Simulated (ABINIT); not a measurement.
# A GW run on ZnCdTeSe (zincblende [001] superlattice) (Pmm2) in ABINIT, with inputs changed, part 2 of 2

What do changed inputs do to GW on ZnCdTeSe (zincblende [001] superlattice) (Pmm2)?

ABINIT 10.8.3; LDA and many-body steps on it, plane waves. Known limits of the many-body steps: not at the basis limit; screening runs away on this mesh; no spin-orbit coupling; coarse k mesh.

So far. Step 5 (Broadening of the poles): Against G0W0 in ABINIT (2×2×1 mesh, 221 bands, screening to 108.8 eV, Godby-Needs plasmon pole), the gap moves by +0.000 eV. Step 6 (No symmetry in the self-energy): Against G0W0 in ABINIT (2×2×1 mesh, 221 bands, screening to 108.8 eV, Godby-Needs plasmon pole), the gap moves by +0.000 eV.

The structure was built from a prototype and need not be the compound's stable phase.

### 7. Exchange cutoff

Level of this step: G0W0 on LDA, plane waves, norm-conserving pseudopotentials (ABINIT).

run.abi reads:

```
acell 3*1.0 Angstrom
rprim 
  4.250159017982 0.000000000000 -0.000000000000
  -0.000000000000 4.227169751427 0.000000000000
  -0.000000000000 0.000000000000 12.014807160760
ntypat 4
znucl 48 34 30 52
natom 8
typat 1 2 1 2 3 4 3 4
xred 
  0.000000000000 0.000000000000 0.070899419559
  0.500000000000 0.000000000000 0.196047626200
  0.500000000000 0.500000000000 0.322379220417
  0.000000000000 0.500000000000 0.448036057959
  0.000000000000 0.000000000000 0.553575146262
  0.500000000000 0.000000000000 0.677016734037
  0.500000000000 0.500000000000 0.802030733242
  0.000000000000 0.500000000000 0.925064580724
pp_dirpath "pseudos"
pseudos "Cd.upf, Se.upf, Zn.upf, Te.upf"
ecut 48
ngkpt 2 2 1
nshiftk 1
shiftk 0 0 0
kptopt 1
chksymbreak 0
istwfk *1
occopt 1
irdwfk 1
optdriver 4
nband 221
gwcalctyp 0
ecutsigx 14.4
symsigma 1
nkptgw 1
kptgw 
  0.0000000000 0.0000000000 0.0000000000
bdgw 
  87 90
ecuteps 4
irdscr 1
ppmodel 1
indata_prefix "in"
outdata_prefix "out"
tmpdata_prefix "tmp"
```

Command:

```bash
$ OMP_NUM_THREADS=1 mpirun -n 4 abinit run.abi > log
```

Output:

```text
.Version 10.8.3 of ABINIT. v10.8.2 released Aug 2026.

 Symmetries : space group Pm m 2 (# 25); Bravais oP (primitive ortho.)
[... echo of the input left out ...]
== DATASET  1 ==================================================================
-   mpi_nproc: 4, omp_nthreads: 1 (-1 if OMP is not activated)

--- !DatasetInfo
iteration_state: {dtset: 1, }
dimensions: {natom: 8, nkpt: 4, mband: 221, nsppol: 1, nspinor: 1, nspden: 1, mpw: 23155, }
cutoff_energies: {ecut:  48.0, pawecutdg:  -1.0, }
electrons: {nelect:   1.76000000E+02, charge:   0.00000000E+00, occopt:   1.00000000E+00, tsmear:   1.00000000E-02, }

 SIGMA: Calculation of the GW corrections

 Based on a program developped by R.W. Godby, V. Olevano, G. Onida, and L. Reining.
 Incorporated in ABINIT by V. Olevano, G.-M. Rignanese, and M. Torrent.
.Using double precision arithmetic ; gwpc =  8

[... cell and pseudopotentials left out ...]
--------------------------------------------------------------------------------

 ==== K-mesh for the wavefunctions ====
 Number of points in the irreducible wedge :     4
[... list of points left out ...]
 Together with  4 symmetry operations and time-reversal symmetry
 yields     4 points in the full Brillouin Zone.

 ==== Q-mesh for screening function ====
 Number of points in the irreducible wedge :     4
[... list of points left out ...]
 Together with  4 symmetry operations and time-reversal symmetry
 yields     4 points in the full Brillouin Zone.

 vcoul_init : cutoff-mode = AUXILIARY_FUNCTION
 q-points for optical limit:   1
     1)      0.000010    0.000020    0.000030
 setmesh: FFT mesh size selected  =    40x   40x  120
          total number of points  =       192000

 Number of electrons calculated from density =  176.0000; Expected =  176.0000
[...]
number of k-points in IBZ                           4
 number of q-points in IBZ                           4
 number of symmetry operations                       4
 number of k-points in BZ                            4
 number of q-points in BZ                            4
 number of frequencies for dSigma/dE                 9
 frequency step for dSigma/dE [eV]                0.25
 number of omega for Sigma on real axis              0
 max omega for Sigma on real axis  [eV]           0.00
 zcut for avoiding poles [eV]                     0.10

 EPSILON^-1 parameters (SCR file):
 dimension of the eps^-1 matrix on file            549
 dimension of the eps^-1 matrix used               549
 number of plane-waves for wavefunctions         23155
 number of bands                                   221
 number of q-points in IBZ                           4
 number of frequencies                               2
 number of real frequencies                          1
 number of imag frequencies                          1

 matrix elements of self-energy operator (all in [eV])

 Perturbative Calculation

--- !SelfEnergy_ee
iteration_state: {dtset: 1, }
kpoint     : [   0.000,    0.000,    0.000, ]
spin       : 1
KS_gap     :    0.519
QP_gap     :    1.237
Delta_QP_KS:    0.718
data: !SigmaeeData |
     Band     E0 <VxcDFT>   SigX SigC(E0)      Z dSigC/dE  Sig(E)    E-E0       E
       87   5.052 -15.964 -17.931   2.772   0.794  -0.260 -15.325   0.639   5.691
       88   5.194 -15.551 -17.522   2.681   0.794  -0.259 -14.987   0.564   5.758
       89   5.713 -12.993  -7.750  -3.653   0.806  -0.240 -11.711   1.282   6.995
       90   7.362 -10.439  -5.677  -3.883   0.810  -0.235  -9.728   0.712   8.074

== END DATASET(S) ==============================================================
================================================================================

 -outvars: echo values of variables after computation  --------
           etotal      0.0000000000E+00
            nband         221
             nkpt           4
          spgroup          25
 [... the other variables as echoed above ...]

 Calculation completed.
```

It took 21 s on 4 MPI ranks of Intel Xeon Platinum 8488C (Sapphire Rapids), shared host; peak memory 3.1 GiB; 82 s of CPU time.

This step gave:

- G0W0 gap on the points computed: 1.237 eV
- starting gap on the mesh: 0.5192 eV
- k of the valence top: 0, 0, 0
- k of the conduction bottom: 0, 0, 0
- Z at the valence top: 0.794
- Z at the conduction bottom: 0.806
- least direct G0W0 gap on the computed points: 1.237 eV

### 8. More bands than the file holds

run.abi, as its differences from that of step 7:

```diff
@@ -30,5 +30,5 @@
 optdriver 4
-nband 221
+nband 663
 gwcalctyp 0
-ecutsigx 14.4
+ecutsigx 48
 symsigma 1
```

Output:

```text
.Version 10.8.3 of ABINIT. v10.8.2 released Aug 2026.

 Symmetries : space group Pm m 2 (# 25); Bravais oP (primitive ortho.)
================================================================================
 Values of the parameters that define the memory need of the present run
     intxc =       0    ionmov =       0      iscf =       7    lmnmax =       6
     lnmax =       6     mgfft =     144  mpssoang =       3    mqgrid =    7082
     natom =       8  nloc_mem =       1    nspden =       1   nspinor =       1
    nsppol =       1      nsym =       4    n1xccc =    2501    ntypat =       4
    occopt =       1   xclevel =       1
-    mband =         663        mffmem =           1         mkmem =           1
       mpw =       23155          nfft =      388800          nkpt =           4
================================================================================
  Rough estimation (10% accuracy) of disk space for files :
================================================================================

--------------------------------------------------------------------------------
------------- Echo of variables that govern the present computation ------------
--------------------------------------------------------------------------------
 -outvars: echo values of preprocessed input variables --------
            acell      1.8897261259E+00  1.8897261259E+00  1.8897261259E+00 Bohr

             bdgw          87      90
      chksymbreak           0
             ecut      4.80000000E+01 Hartree
          ecuteps      4.00000000E+00 Hartree
         ecutsigx      4.80000000E+01 Hartree
          ecutwfn      4.80000000E+01 Hartree
-          fftalg         312
           irdscr           1
           irdwfk           1

              ixc       -1012
[...]
--- Pseudopotential description ------------------------------------------------
- Cd Generated using ONCVPSP code by D. R. Hamann
- 48.00000  20.00000  180309                  znucl, zion, pspdat
12 -1012 2 -1 1336                            pspcod,pspxc,lmax,lloc,mmax
     nproj     2     2     2
  pspatm : epsatm=   23.37058476
         --- l  ekb(1:nproj) -->
[...]
pspatm: atomic psp has been read  and splines computed

- Se Generated using ONCVPSP code by D. R. Hamann
- 34.00000  24.00000  180309                  znucl, zion, pspdat
12 -1012 2 -1 1198                            pspcod,pspxc,lmax,lloc,mmax
     nproj     2     2     2
  pspatm : epsatm=   25.89836092
         --- l  ekb(1:nproj) -->
[...]
pspatm: atomic psp has been read  and splines computed

- Zn Generated using ONCVPSP code by D. R. Hamann
- 30.00000  20.00000  180309                  znucl, zion, pspdat
12 -1012 2 -1 1296                            pspcod,pspxc,lmax,lloc,mmax
     nproj     2     2     2
  pspatm : epsatm=   26.73031766
         --- l  ekb(1:nproj) -->
[...]
pspatm: atomic psp has been read  and splines computed

- Te Generated using ONCVPSP code by D. R. Hamann
- 52.00000  24.00000  180309                  znucl, zion, pspdat
12 -1012 2 -1 1278                            pspcod,pspxc,lmax,lloc,mmax
     nproj     2     2     2
  pspatm : epsatm=   29.40961451
         --- l  ekb(1:nproj) -->
[...]
1    3.178208   -0.775889
             2   -3.464597   -1.010459
 pspatm: atomic psp has been read  and splines computed

   3.71039250E+04                                ecore*ucvol(ha*bohr**3)
--------------------------------------------------------------------------------

--- !ERROR
message: |
    Number of bands stored WFK file is less than required.
    WFK mband: 243, self-energy nband: 663

--- !ERROR
message: |
    Number of bands stored WFK file is less than required.
    WFK mband: 243, self-energy nband: 663

--- from the log ---
Number of bands stored WFK file is less than required.
    WFK mband: 243, self-energy nband: 663
```

Wall time 6.2 s (4 MPI ranks); peak memory 0.24 GiB.

The run stopped with an error after 6.2 s.

The program's words: Number of bands stored WFK file is less than required. WFK mband: 243, self-energy nband: 663

The fault put into this input: more bands than the file holds.

### 9. The runs together

Times are wall times on 4 MPI ranks of Intel Xeon Platinum 8488C (Sapphire Rapids), shared host, good to a factor of about two. A run's time includes the screening step that it read.

| run | mesh | bands | screening cutoff (eV) | DFT gap (eV) | gap on the mesh (eV) | direct (eV) | ε∞ used | time |
| --- | --- | --- | --- | --- | --- | --- | --- | --- |
| base | 2×2×1 | 221 | 108.8 | 0.519 | 1.370 | 1.370 | 162.74 | 7.4 min |
| scissors in G | 2×2×1 | 221 | 108.8 | 0.519 | 1.431 | 1.431 | 162.74 | 7.4 min |
| broadening of the poles | 2×2×1 | 221 | 108.8 | 0.519 | 1.370 | 1.370 | 162.74 | 7.4 min |
| no symmetry in the self-energy | 2×2×1 | 221 | 108.8 | 0.519 | 1.370 | 1.370 | 162.74 | 7.4 min |
| exchange cutoff | 2×2×1 | 221 | 108.8 | 0.519 | 1.237 | 1.237 | 162.74 | 7.4 min |

### 10. What came out

| Property | Result |
| --- | --- |
| base | 1.370 eV |
| scissors in G | 1.431 eV |
| broadening of the poles | 1.370 eV |
| no symmetry in the self-energy | 1.370 eV |
| exchange cutoff | 1.237 eV |
| known limits | not at the basis limit; screening runs away on this mesh; no spin-orbit coupling; coarse k mesh |

**Reading.** Scissors in G: +0.061 eV against base (keys changed: mbpt_sciss). Broadening of the poles: no change against base (keys changed: zcut). No symmetry in the self-energy: no change against base (keys changed: symsigma). Exchange cutoff: −0.133 eV against base (keys changed: ecutsigx). Bands and cutoff are finite, so the gap is not at the basis limit. The miss can reach some tenths of an eV and take either sign; the mesh is an error of its own. In the G0W0 runs levels were corrected at 1 k point alone, so a gap called «on the mesh» is the least over those, and an edge elsewhere would be missed. The 2×2×1 mesh is coarse for this cell, which bears on the long-range parts of exchange and screening. For the LDA start: On this mesh the RPA ε∞ passes 90, more than nearly any semiconductor shows; a coarse mesh does this where one point with a narrow direct gap carries much weight. The screening is then too strong, and the G0W0 gap should not be taken as the material's. The many-body steps are scalar-relativistic: spin-orbit coupling is not in them.

[Paths, hosts, dates, memory and timing lines, banners, echoed tables and standing remarks are left out of the program output.]

[Logs are printed without paths, hosts, clocks, repeated set-up lines and the standing remarks that a program may print on its own settings, such as how far it seeks lower states.]

[Runs of the session that timed out or met a known fault of the program may be left out.]

[Hosts, paths, dates, database ids (printed as entryN), source tags and the programs' standing remarks are cut or masked in the printed files.]

[G0W0 gaps are taken among the corrected bands and points alone; a level outside them can change the order at an edge.]

[Where the unnamed code stands beside ABINIT at settings called matched, ABINIT's density can come from a denser mesh and the files from another edition; pairs whose starting gaps differed by over 0.03 eV were left out, so agreement reads better than it is.]
